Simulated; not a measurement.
Two G0W0 runs on C3N4 (graphitic carbon nitride, triazine, flat).

The cell holds 7 atoms: 3 C and 4 N. Its edges and angles: a = 4.782 Å, b = 4.782 Å, c = 23.200 Å, α = 90.0°, β = 90.0°, γ = 120.0°. Vacuum lies along c.

```
C N
1.0
     4.78167    0.00000    0.00000
    -2.39083    4.14105    0.00000
     0.00000    0.00000   23.20000
C N
3 4
Direct
  0.18652 0.84326 0.50000
  0.65674 0.31348 0.50000
  0.65674 0.84326 0.50000
  0.33680 0.16320 0.50000
  0.33680 0.67361 0.50000
  0.82639 0.16320 0.50000
  0.83333 0.66667 0.50000
```

The structure was relaxed with PBE. The runs that relaxed it are not among those shown.

The first (start PBE, 3×3×1 mesh, 546 empty bands, screening to 65 eV, PAW set soft_1 files; 4 threads of Arm Neoverse V1, shared host) gave, on its mesh: starting gap 1.64 eV, G0W0 gap 4.21 eV, mean of 1 + 4πα/V (set by the cell height) 1.45, 1.8 min.

The second changes empty bands from 546 to 1004 and screening cutoff (eV) from 65.0 to 97.5. What does it give?

It gave: starting gap 1.64 eV, G0W0 gap 4.18 eV, mean of 1 + 4πα/V (set by the cell height) 1.45, 6.2 min. The G0W0 gap moves by −0.03 eV, +0.00 eV from the start and −0.03 eV from the correction. Σc changes by −0.23 eV at the valence top and −0.26 eV at the conduction bottom, and Σx − Vxc between them by −0.0001 eV.

Limits: not at the basis limit; coarse mesh for a sheet.

[Paths, hosts, dates, memory and timing lines, banners, echoed tables and standing remarks are left out of the program output.]

[Logs are printed without paths, hosts, clocks, repeated set-up lines and the standing remarks that a program may print on its own settings, such as how far it seeks lower states.]

[Runs of the session that timed out or met a known fault of the program may be left out.]

[Cells called generated may have been cut or substituted from an entry of the Crystallography Open Database or the Materials Project.]

[Hosts, paths, dates, database ids (printed as entryN), source tags and the programs' standing remarks are cut or masked in the printed files.]
